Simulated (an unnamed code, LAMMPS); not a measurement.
# A ladder of settings on glassy 38BaO-62TiO2 (mol %) (110 atoms), part 2 of 3

Aim: see how far forces, energy, pressure and gap of glassy 38BaO-62TiO2 (mol %) (110 atoms) move when the settings change, and what each change costs. A setting counts as converged where the r.m.s. difference of forces stays under 1 % of the r.m.s. force.

unnamed code; Kohn-Sham DFT, PBE, PAW (set soft_2), plane waves.

The cell: 16 Ba, 26 Ti and 68 O. The quench rate of 20 K/ps is many orders above laboratory rates. The starting topology of bonds comes from the classical model. Sampling is at Γ alone, for a cell whose shortest periodic width is 12 Å. Spin–orbit coupling is left out.

So far. Step 4 (Accuracy high): Forces differ from the reference by 0.008 meV/Å r.m.s., 0.0012 % of their size, well within a tolerance of 1 %.

### 5. RPW86 exchange with PBE correlation+rVV10

The model changes to rPW86 exchange with PBE correlation+rVV10: the semilocal functional is swapped along with the treatment of dispersion, so the differences belong to both.

This step: Kohn-Sham DFT, rPW86 exchange with PBE correlation+rVV10, PAW (set soft_2), plane waves (unnamed code).

input.yaml reads:

```yaml
crystal:
  lattice:
    - [11.80797, 0.0, 0.0]
    - [0.0, 11.80797, 0.0]
    - [0.0, 0.0, 11.80797]
  atoms:
    [... the 110 atom lines of step 3 ...]
kpoints:
  mp_grid: { grid: [1, 1, 1] }
hamiltonian:
  xc: { exchange: rpw86, correlation: pbe }
  dispersion: rvv10
scf:
  occupations: { method: gaussian, width: 0.05 }
output:
  forces: true
  stress: true
  populations: intrinsic
  dos:
    method: { smearing: { sigma: 0.1 } }
    de: 0.1
    projected: { site_lists: { Ba: [Ba], O: [O], Ti: [Ti] } }
  eigenvalues: true
```

Launch:

```
$ dft run input.yaml --threads 4 --pin off --max-ram 8192MiB --backend cpu --events-out ev --progress --plain --runs-dir out
```

Numbers of over 12 decimals in the logs are rounded to 6 here.

The log of the run:

```text
[...]
Crystal: 110 atoms, lattice volume = 1646.363 Å³
Basis set: ecut = 420 eV, 32231 PW (Γ), exchange–correlation on 180×180×180 points (8 copies of the dense FFT grid, shifted against one another)
Bands: 550, of which v1, the nominal top of the filled ones, is band 440 counted from 1 (439 counted from 0)
Symmetry: 1 space group operations
[...]
k-points: 1
[...]
rVV10 density: all electrons in the spheres
[...]
SCF iter   1: F=—  HF=-200581.094006 eV  |F-HF|=—  |Δ(HF+E_count)|=         —  Δρ=1.21e-2  dr2=1.76e0  ethr=1.77e-3  ⟨swp⟩=6.0  Hψ=2407  notcnv=0  defer=33
[...]
SCF iter  11: F=—  HF=-200580.707443 eV  |F-HF|=—  |Δ(HF+E_count)|=   4.48e-7  Δρ=5.55e-6  dr2=6.51e-7  ethr=2.99e-10  ⟨swp⟩=2.0  Hψ=713  notcnv=0  defer=104
SCF iter  12: F=-200580.707443 eV  HF=-200580.707443 eV  |F-HF|=5.44e-8  |Δ(HF+E_count)|=   1.31e-7  Δρ=1.91e-6  dr2=9.10e-8  ethr=1.14e-11  ⟨swp⟩=12.0  Hψ=3283  notcnv=0
SCF 1 converged in 12 iterations: F = -200580.707443 eV  dr2 = 9.10e-8
[...]
SCF converged after 12 iterations
Free energy (F): -200580.707443 eV
[...]
Internal energy: -200580.707443 eV  (E = F + TS)
E sigma→0 (E₀):  -200580.707443 eV
Fermi energy:    8.776409 eV
[...]
Σ components = -200580.707443   (vs F -200580.707443, Δ=0.00e0)
--- Forces (eV/Å), atoms counted from 1 ---
  atom   1  Ba     0.05084539    -0.49132619    -0.45672421
  atom   2  Ba     0.18770628    -0.19842887     0.03588871
  atom   3  Ba     0.24237137     0.83921435    -0.53545211
  atom   4  Ba     0.06751463    -0.95880591    -0.70604159
[...]
atom 110  O     -0.60219133     0.28893856     0.67744619
  max |Σ_I F_I| component: 2.20e-4 eV/Å
--- Stress (GPa, compression-positive) ---
        3.375321      -0.790969      -0.788965
       -0.790969       3.421094       0.948514
       -0.788965       0.948514       3.588783
  P = ⅓ Tr σ = 3.4617 GPa (34.617 kbar)
--- Band table (eV) ---
[...]
--- intrinsic populations: 110 sites ---
  site symbol       q [e]
     0     Ba      8.2220
     1     Ba      8.2199
     2     Ba      8.2430
[...]
109      O      7.1686
  spilling = -0.000000 (of n_electrons = 880.000000)
```

The job ended after 74 s (4 threads of Intel Xeon Platinum 8259CL at 2.50GHz (Skylake/Cascade Lake), shared host; peak memory 3.1 GiB; 4.6 min of CPU time).

Keys that differ from the reference: hamiltonian.dispersion = "rvv10", hamiltonian.xc removed, hamiltonian.xc.correlation = "pbe" and hamiltonian.xc.exchange = "rpw86".

Forces differ from the reference by 92 meV/Å r.m.s., 13 % of their size; the pressure by +0.70 GPa and the gap by -0.019 eV. It took 74 s and 12 cycles; the reference's time can't be set against it, since the two runs asked for unlike analyses.

### 6. Cutoff 300 eV

The basis is cut, and this run measures the price in accuracy. It goes from 420 to 300 eV.

This step: Kohn-Sham DFT, PBE, PAW (set soft_2), plane waves (unnamed code).

input.yaml, the sections that differ from step 5:

```yaml
hamiltonian:
  xc: pbe
output:
  forces: true
  stress: true
  populations: true
  dos:
    method: { smearing: { sigma: 0.1 } }
    de: 0.1
    projected: { site_lists: { Ba: [Ba], O: [O], Ti: [Ti] } }
  eigenvalues: true
basis:
  ecutwfc: "300 eV"
# crystal, kpoints, scf: as in step 5
```

The log of the run:

```text
Warning: basis.ecutwfc = 300 eV is below the records' recommended 420 eV, and the density's cutoff is lower with it unless basis.ecutrho_ratio is high enough to keep the records' density cutoff: compare with a run at a higher cutoff
[...]
Crystal: 110 atoms, lattice volume = 1646.363 Å³
Basis set: ecut = 300 eV, 19549 PW (Γ), exchange–correlation on 144×144×144 points (8 copies of the dense FFT grid, shifted against one another)
Bands: 550, of which v1, the nominal top of the filled ones, is band 440 counted from 1 (439 counted from 0)
Symmetry: 1 space group operations
[...]
k-points: 1
[...]
SCF iter   1: F=—  HF=-198892.545765 eV  |F-HF|=—  |Δ(HF+E_count)|=         —  Δρ=1.69e-2  dr2=1.35e0  ethr=1.77e-3  ⟨swp⟩=6.0  Hψ=2307  notcnv=0  defer=20
[...]
SCF iter  12: F=-198892.572875 eV  HF=-198892.572875 eV  |F-HF|=1.18e-8  |Δ(HF+E_count)|=   4.72e-8  Δρ=2.08e-6  dr2=6.49e-8  ethr=1.14e-11  ⟨swp⟩=9.0  Hψ=3052  notcnv=0
SCF 1 converged in 12 iterations: F = -198892.572875 eV  dr2 = 6.49e-8
[...]
SCF converged after 12 iterations
Free energy (F): -198892.572875 eV
[...]
Internal energy: -198892.572875 eV  (E = F + TS)
E sigma→0 (E₀):  -198892.572875 eV
Fermi energy:    8.828427 eV
[...]
--- Forces (eV/Å), atoms counted from 1 ---
  atom   1  Ba     0.09103022    -0.50266466    -0.52122988
  atom   2  Ba     0.22399424    -0.20500867     0.12929137
  atom   3  Ba     0.31082651     0.87057627    -0.56183843
  atom   4  Ba     0.06651045    -1.00271697    -0.82307300
  atom   5  Ba     0.14569535     0.22996823     0.13790330
  atom   6  Ba    -0.65107769    -0.43904441     0.11920181
  atom   7  Ba    -0.53972970    -0.01271877     0.59200994
  atom   8  Ba     0.38828512    -0.04057353     0.65458710
  atom   9  Ba    -0.08172481    -0.22944780    -0.66180785
  atom  10  Ba     0.07344765     0.74217449     1.02251618
  atom  11  Ba     0.40987281    -0.05842397     0.14545467
  atom  12  Ba     0.09160838    -0.48034581    -0.05961686
  atom  13  Ba    -0.28989373     0.04239967    -0.45735432
  atom  14  Ba    -0.04348340     0.17568232     0.11087875
[...]
atom 109  O     -0.01751874    -0.19712948    -0.16817708
  atom 110  O     -0.33631117     0.15568916     0.43622072
  max |Σ_I F_I| component: 3.41e-4 eV/Å
--- Stress (GPa, compression-positive) ---
        1.735305      -0.760650      -0.673886
       -0.760650       1.771613       0.989820
       -0.673886       0.989820       1.604908
  P = ⅓ Tr σ = 1.7039 GPa (17.039 kbar)
--- Band table (eV) ---
[...]
--- Löwdin populations: 110 sites ---
  site symbol       q [e]
     0     Ba      8.2102
     1     Ba      8.2099
     2     Ba      8.2336
[...]
109      O      7.0070
  spilling = 0.007083 (of n_electrons = 880.000000)
```

Elapsed: 32 s, on 4 threads; peak memory 1.9 GiB.

The program notes that the cutoff lies under the one recommended for these potentials.

Forces differ from the reference by 64 meV/Å r.m.s., 9.3 % of their size, far over a tolerance of 1 %; the energy by +298 meV/atom, the pressure by -1.1 GPa and the gap by -0.014 eV. The setting is coarser than the default on purpose.

### 7. Functional r2SCAN (500 eV)

The meta-GGA r2SCAN uses the kinetic energy density as well as the density and its gradient. Besides, the cutoff goes from 420 to 500 eV.

This step: Kohn-Sham DFT, r2SCAN, PAW (set soft_2), plane waves (unnamed code).

input.yaml, the sections that differ from step 6:

```yaml
hamiltonian:
  xc: r2scan
output:
  forces: true
  stress: true
  populations: true
  dos:
    method: { smearing: { sigma: 0.08 } }
    de: 0.1
    projected: { site_lists: { Ba: [Ba], O: [O], Ti: [Ti] } }
  eigenvalues: true
# crystal, kpoints, scf: as in step 6
# basis: removed
```

The log of the run:

```text
[...]
Crystal: 110 atoms, lattice volume = 1646.363 Å³
Basis set: ecut = 500 eV, 41851 PW (Γ), exchange–correlation on 360×360×360 points (64 copies of the dense FFT grid, shifted against one another)
Bands: 550, of which v1, the nominal top of the filled ones, is band 440 counted from 1 (439 counted from 0)
Symmetry: 1 space group operations
[...]
k-points: 1
[...]
SCF iter   1: F=—  HF=-199383.413570 eV  |F-HF|=—  |Δ(HF+E_count)|=         —  Δρ=2.04e-2  dr2=8.43e0  dr2_τ=6.00e0  ethr=1.77e-3  ⟨swp⟩=7.0  Hψ=2535  notcnv=0  defer=18
[...]
SCF iter  11: F=—  HF=-199384.712793 eV  |F-HF|=—  |Δ(HF+E_count)|=   1.89e-7  Δρ=2.78e-6  dr2=1.64e-7  dr2_τ=1.31e-8  ethr=1.09e-10  ⟨swp⟩=2.0  Hψ=714  notcnv=0  defer=104
SCF iter  12: F=-199384.712793 eV  HF=-199384.712793 eV  |F-HF|=2.91e-8  |Δ(HF+E_count)|=   4.83e-8  Δρ=1.96e-6  dr2=7.26e-8  dr2_τ=7.35e-9  ethr=1.14e-11  ⟨swp⟩=12.0  Hψ=2719  notcnv=0
SCF 1 converged in 12 iterations: F = -199384.712793 eV  dr2 = 7.26e-8
[...]
SCF converged after 12 iterations
Free energy (F): -199384.712793 eV
[...]
Internal energy: -199384.712793 eV  (E = F + TS)
E sigma→0 (E₀):  -199384.712793 eV
Fermi energy:    8.711789 eV
[...]
Σ components = -199384.712793   (vs F -199384.712793, Δ=0.00e0)
--- Forces (eV/Å), atoms counted from 1 ---
  atom   1  Ba     0.07626482    -0.53741212    -0.55338347
  atom   2  Ba     0.25750223    -0.22411328     0.11281603
  atom   3  Ba     0.29761617     0.91965111    -0.60193721
  atom   4  Ba     0.07444532    -1.02950042    -0.80386799
[...]
atom 110  O     -0.31177717     0.09560705     0.38638701
  max |Σ_I F_I| component: 2.57e-4 eV/Å
--- Stress (GPa, compression-positive) ---
       -0.151034      -0.792725      -0.780582
       -0.792725      -0.132132       1.015091
       -0.780582       1.015091      -0.255833
  P = ⅓ Tr σ = -0.1797 GPa (-1.797 kbar)
--- Band table (eV) ---
[...]
--- Löwdin populations: 110 sites ---
  site symbol       q [e]
     0     Ba      8.2000
     1     Ba      8.2028
     2     Ba      8.2245
[...]
109      O      7.0361
  spilling = 0.007294 (of n_electrons = 880.000000)
```

Elapsed: 94 s, on 4 threads; peak memory 5.2 GiB.

Forces differ from the reference by 70 meV/Å r.m.s., 10 % of their size; the pressure by -2.9 GPa and the gap by +0.31 eV. It took 94 s and 12 cycles; the reference's time can't be set against it, since the two runs asked for unlike analyses.

### 8. Support functions low

With localised support functions most steps grow linearly with size, though the diagonalisation grows faster unless the density matrix is cut; this run measures error and cost at this size.

This step: Kohn-Sham DFT, PBE, PAW (set soft_2), localised support functions (low) (unnamed code).

input.yaml, the sections that differ from step 7:

```yaml
hamiltonian:
  xc: pbe
scf:
  occupations: { method: gaussian, width: 0.05 }
  eigensolver: { kind: { support_functions: { accuracy: low } } }
  max_iter: 150
output:
  forces: true
  stress: true
  populations: true
  dos:
    method: { smearing: { sigma: 0.1 } }
    de: 0.1
    projected: { site_lists: { Ba: [Ba], O: [O], Ti: [Ti] } }
  eigenvalues: true
# crystal, kpoints: as in step 7
```

The log of the run:

```text
Warning: scf.eigensolver.kind.support_functions: disabling space-group detection — the functions' gradient is summed over unrotated k-points, so no spatial operation reduces the k-mesh or symmetrises the density; time reversal is kept, so that k and −k are solved as one point where they differ and the mesh holds both, and exact exchange and, on two spinor components, a DFT+U term hold to it where the run has them: [...]
settings of this run that can trade accuracy for cost: scf.eigensolver.kind.support_functions; scf.eigensolver.kind.support_functions.accuracy: low [...]
[...]
Crystal: 110 atoms, lattice volume = 1646.363 Å³
Basis set: ecut = 420 eV, 32231 PW (Γ), exchange–correlation on 180×180×180 points (8 copies of the dense FFT grid, shifted against one another)
Bands: 528, of which v1, the nominal top of the filled ones, is band 440 counted from 1 (439 counted from 0)
Symmetry: 1 space group operations
k-points: 1
[...]
SCF iter   1: F=—  HF=-198895.948804 eV  |F-HF|=—  |Δ(HF+E_count)|=         —  Δρ=5.30e-2  dr2=9.13e1  ethr=1.00e-1
[...]
SCF iter  12: F=—  HF=-198925.820807 eV  |F-HF|=—  |Δ(HF+E_count)|=   6.65e-3  Δρ=4.96e-5  dr2=6.28e-5  ethr=2.41e-8  κ⁻¹=6.9e-6(r=7)
SCF iter  13: F=-198925.825805 eV  HF=-198925.825809 eV  |F-HF|=3.90e-6  |Δ(HF+E_count)|=   5.00e-3  Δρ=1.85e-5  dr2=1.37e-5  ethr=7.13e-9
SCF 1 converged in 13 iterations: F = -198925.874840 eV  dr2 = 1.37e-5
[...]
output.dos: on the support functions the solved levels are converged up to 2.710 eV from the Fermi level, so that the curves end at 2.073 eV, below the run's highest bands: a larger scf.n_extra_bands or scf.max_iter (beside forces or a stress its default or more) can extend them
SCF converged after 13 iterations
Stability not checked: this state was not tested for a lower state beside it, because the mixer in use, unlike msr1, does not test its closes by its own steps (another_mixer; see scf.mixing.algorithm and scf.lower_state_search)
Free energy (F): -198925.874840 eV
[...]
Internal energy: -198925.874840 eV  (E = F + TS)
E sigma→0 (E₀):  -198925.874840 eV
Fermi energy:    8.842217 eV
[...]
Σ components = -198925.874840   (vs F -198925.874840, Δ=0.00e0)
--- Forces (eV/Å), atoms counted from 1 ---
  atom   1  Ba     0.07751940    -0.51028866    -0.52568524
  atom   2  Ba     0.23489270    -0.21190159     0.11351162
  atom   3  Ba     0.30540660     0.87078550    -0.58321417
  atom   4  Ba     0.06665050    -1.00014861    -0.79558784
[...]
atom 110  O     -0.45393251     0.21056830     0.54199303
  max |Σ_I F_I| component: 4.40e-3 eV/Å
--- Stress (GPa, compression-positive) ---
        2.768473      -0.811381      -0.706160
       -0.811381       2.792510       0.990303
       -0.706160       0.990303       2.715967
  P = ⅓ Tr σ = 2.7590 GPa (27.590 kbar)
--- Band table (eV) ---
[...]
--- Löwdin populations: 110 sites ---
  site symbol       q [e]
     0     Ba      8.2127
     1     Ba      8.2128
     2     Ba      8.2366
[...]
109      O      6.9975
  spilling = 0.007559 (of n_electrons = 880.000000)
[...]
```

Wall time 5.8 min (4 threads); peak memory 5.3 GiB.

The program notes that the band table was not solved further than the SCF left it and it switched symmetry off.

Keys that differ from the reference: support_functions.accuracy = "low" and scf.max_iter = 150.

Forces differ from the reference by 1.1 meV/Å r.m.s., 0.16 % of their size, well within a tolerance of 1 %; the energy by -4.9 meV/atom. It took 5.8 min and 13 cycles; the reference's time can't be set against it, since the two runs asked for unlike analyses. The two runs also began from different starting densities, which bears on cycles and time.

### 9. Functional RPBE

This functional strengthens the gradient correction of exchange, which tends to weaken binding against PBE.

This step: Kohn-Sham DFT, RPBE, PAW (set soft_2), plane waves (unnamed code).

input.yaml, the sections that differ from step 8:

```yaml
hamiltonian:
  xc: rpbe
scf:
  occupations: { method: gaussian, width: 0.05 }
output:
  forces: true
  stress: true
  populations: intrinsic
  dos:
    method: { smearing: { sigma: 0.1 } }
    de: 0.1
    projected: { site_lists: { Ba: [Ba], O: [O], Ti: [Ti] } }
  eigenvalues: true
# crystal, kpoints: as in step 8
```

The log of the run:

```text
[...]
Crystal: 110 atoms, lattice volume = 1646.363 Å³
Basis set: ecut = 420 eV, 32231 PW (Γ), exchange–correlation on 160×160×160 points (8 copies of the dense FFT grid, shifted against one another)
Bands: 550, of which v1, the nominal top of the filled ones, is band 440 counted from 1 (439 counted from 0)
Symmetry: 1 space group operations
[...]
k-points: 1
[...]
SCF iter   1: F=—  HF=-199310.450190 eV  |F-HF|=—  |Δ(HF+E_count)|=         —  Δρ=5.74e-3  dr2=5.48e-1  ethr=1.77e-3  ⟨swp⟩=6.0  Hψ=2388  notcnv=0  defer=37
[...]
SCF iter  11: F=—  HF=-199310.408742 eV  |F-HF|=—  |Δ(HF+E_count)|=   1.87e-6  Δρ=6.12e-6  dr2=7.20e-7  ethr=2.26e-10  ⟨swp⟩=2.0  Hψ=886  notcnv=0  defer=104
SCF iter  12: F=-199310.408742 eV  HF=-199310.408742 eV  |F-HF|=6.55e-8  |Δ(HF+E_count)|=   1.94e-7  Δρ=2.18e-6  dr2=8.59e-8  ethr=1.14e-11  ⟨swp⟩=11.0  Hψ=3194  notcnv=0
SCF 1 converged in 12 iterations: F = -199310.408742 eV  dr2 = 8.59e-8
[...]
SCF converged after 12 iterations
Free energy (F): -199310.408742 eV
[...]
Internal energy: -199310.408742 eV  (E = F + TS)
E sigma→0 (E₀):  -199310.408742 eV
Fermi energy:    9.033161 eV
[...]
Σ components = -199310.408742   (vs F -199310.408742, Δ=0.00e0)
--- Forces (eV/Å), atoms counted from 1 ---
  atom   1  Ba     0.07954981    -0.51284100    -0.49240650
  atom   2  Ba     0.24809483    -0.22516229     0.08105942
  atom   3  Ba     0.31045245     0.86231096    -0.55752017
  atom   4  Ba     0.05918338    -0.99638396    -0.79079105
[...]
atom 110  O     -0.53397323     0.28083271     0.61931983
  max |Σ_I F_I| component: 9.96e-5 eV/Å
--- Stress (GPa, compression-positive) ---
        6.280133      -0.808982      -0.714385
       -0.808982       6.279912       0.974663
       -0.714385       0.974663       6.279262
  P = ⅓ Tr σ = 6.2798 GPa (62.798 kbar)
--- Band table (eV) ---
[...]
--- intrinsic populations: 110 sites ---
  site symbol       q [e]
     0     Ba      8.2071
     1     Ba      8.2087
     2     Ba      8.2335
[...]
109      O      7.1779
  spilling = -0.000000 (of n_electrons = 880.000000)
```

Run time: 47 s. Hardware: 4 threads; peak memory 2.7 GiB; 2.8 min of CPU time.

Forces differ from the reference by 52 meV/Å r.m.s., 7.6 % of their size; the pressure by +3.5 GPa and the gap by +0.026 eV.

### 10. A changed input

A doubtful change is made on purpose, to see how the program answers.

This step: Kohn-Sham DFT, scan0x, PAW (set soft_2), plane waves (unnamed code).

input.yaml, the sections that differ from step 9:

```yaml
hamiltonian:
  xc: scan0x
scf:
  occupations: { method: gaussian, width: 0.05 }
  max_iter: 80
output:
  forces: true
# crystal, kpoints: as in step 9
```

The log of the run:

```text
Error: YAML parse error: error: line 120 column 7: hamiltonian.xc: unknown variant `scan0x`, expected one of `lda`, `lda-pw`, `pw92`, `pbe`, `pbesol`, `rpbe`, `revpbe`, `blyp`, `pbe0`, `revpbe0`, `b3lyp`, `b3lyp5`, `hse06`, `wpbeh`, `hiss`, `lc_wpbe`, `cam_b3lyp`, `hf`, `r2scan`, `r2scanh`, `r2scan0`, `r2scan50`
   --> <input>:120:7
    |
118 |   mp_grid: { grid: [1, 1, 1] }
119 | hamiltonian:
120 |   xc: scan0x
    |       ^ hamiltonian.xc: unknown variant `scan0x`, expected one of `lda`, `lda-pw`, `pw92`, `pbe`, `pbesol`, `rpbe`, `revpbe`, `blyp`, `pbe0`, `revpbe0`, `b3lyp`, `b3lyp5`, `hse06`, `wpbeh`, `hiss`, `lc_wpbe`, `cam_b3lyp`, `hf`, `r2scan`, `r2scanh`, `r2scan0`, `r2scan50`
121 | scf:
122 |   occupations: { method: gaussian, width: 0.05 }
    |
```

Wall time 0.03 s (4 threads); peak memory 0.028 GiB.

The run ended with an error.

The program's message: “Error: YAML parse error: error: line 120 column 7: hamiltonian.xc: unknown variant `scan0x`, expected one of `lda`, `lda-pw`, `pw92`, `pbe`, `pbesol`, `rpbe`, `revpbe`, `blyp`, `pbe0`, `revpbe0`, `b3l …”

The fault in the input: an unknown functional (hamiltonian.xc = "scan0x"). The fix is to type the functional by a name that the program lists.

### 11. Cost against change

Each row is set against the plane-wave reference (Kohn-Sham DFT, PBE, PAW (set soft_2), plane waves; r.m.s. force component 0.685 eV/Å). Energies are set beside the reference only for runs with its functional, potentials and electron count. The program adds a Pulay correction for the finite basis to its stress, so pressure follows the cutoff otherwise than in a code without one. Times are for 4 threads of Intel Xeon Platinum 8259CL at 2.50GHz (Skylake/Cascade Lake), shared host. The reference's time includes grids, which some other runs skip.

```csv
run,"Δ force, r.m.s. (meV/Å)",share of r.m.s. force (%),Δ energy (meV/atom),Δ pressure (GPa),Δ gap (eV),cycles,time,host memory (GiB)
reference,-,-,-,-,-,12,51 s,2.7
accuracy high,0.008,0.0012,0,0,0,16,55 s,2.8
rPW86 exchange with PBE correlation+rVV10,92.2,13.4,-,0.699,-0.0194,12,74 s,3.1
cutoff 300 eV,64.0,9.34,298,-1.06,-0.0139,12,32 s,1.9
functional r2SCAN (500 eV),69.7,10.2,-,-2.94,0.314,12,94 s,5.2
support functions low,1.11,0.163,-4.89,-0.0042,-2.0e-4,13,5.8 min,5.3
functional RPBE,52.4,7.64,-,3.52,0.0261,12,47 s,2.7
```

(Part 2 of 3 ends here.)

[Logs are printed without paths, hosts, clocks, repeated set-up lines and the standing remarks that a program may print on its own settings, such as how far it seeks lower states.]

[Hosts, paths, dates, database ids (printed as entryN), source tags and the programs' standing remarks are cut or masked in the printed files.]
